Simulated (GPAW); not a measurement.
Entries from a set of simulations; values are calculated unless marked as measured.

## STM contrast on W2CS2 MXene monolayer

The cell holds 5 atoms: 2 S, 2 W and 1 C. Cell: a = 3.271 Å, b = 3.271 Å, c = 19.366 Å, α = 90.0°, β = 90.0°, γ = 120.0°. Vacuum lies along c.

```xyz
5
Lattice="3.2709 0.0000 0.0000 -1.6354 2.8327 0.0000 0.0000 0.0000 19.3664" Properties=species:S:1:pos:R:3
S     0.0000    1.8885    7.0000
W     1.6354    0.9442    8.6169
C     0.0000    0.0000    9.6832
W     0.0000    1.8885   10.7495
S     1.6354    0.9442   12.3664
```

- method: GPAW, PAW setups; slab in vacuum (and 1 further level or step)
- program: GPAW 26.7.0
- settings of one run: mode pw, cutoff 500 eV, PBE, k mesh (12, 12), fermi-dirac smearing, smearing width 0.05 eV, nbands 160, dipole on, probe 4.8 Å, height 3 Å, vac 7 Å, STM (-2, -1, 1.5) V
- cost: 3 runs, 15 min in all on 1 thread of Intel Xeon Platinum 8488C (Sapphire Rapids), shared host (the runs of this entry)
- notes: The layer’s cell and atoms come from the relaxation; spin-orbit coupling and temperature are left out.
- work function, upper and lower face: 5.089 and 5.078 eV
- dipole along the normal: -5.0e-4 e Å
- corrugation at -2 V: 0.304 Å
- corrugation at -1 V: 0.186 Å
- corrugation at 1.5 V: 0.130 Å

The corrugation at constant current is largest at -2 V, where the tip height varies by 0.30 Å over the cell. Negative sample bias images filled states, positive bias empty ones. The images are of Tersoff-Hamann type: an s-wave tip, no tip-sample forces, heights closer than in a microscope.

[Logs are printed without paths, hosts, clocks, repeated set-up lines and the standing remarks that a program may print on its own settings, such as how far it seeks lower states.]

[Hosts, paths, dates, database ids (printed as entryN), source tags and the programs' standing remarks are cut or masked in the printed files.]
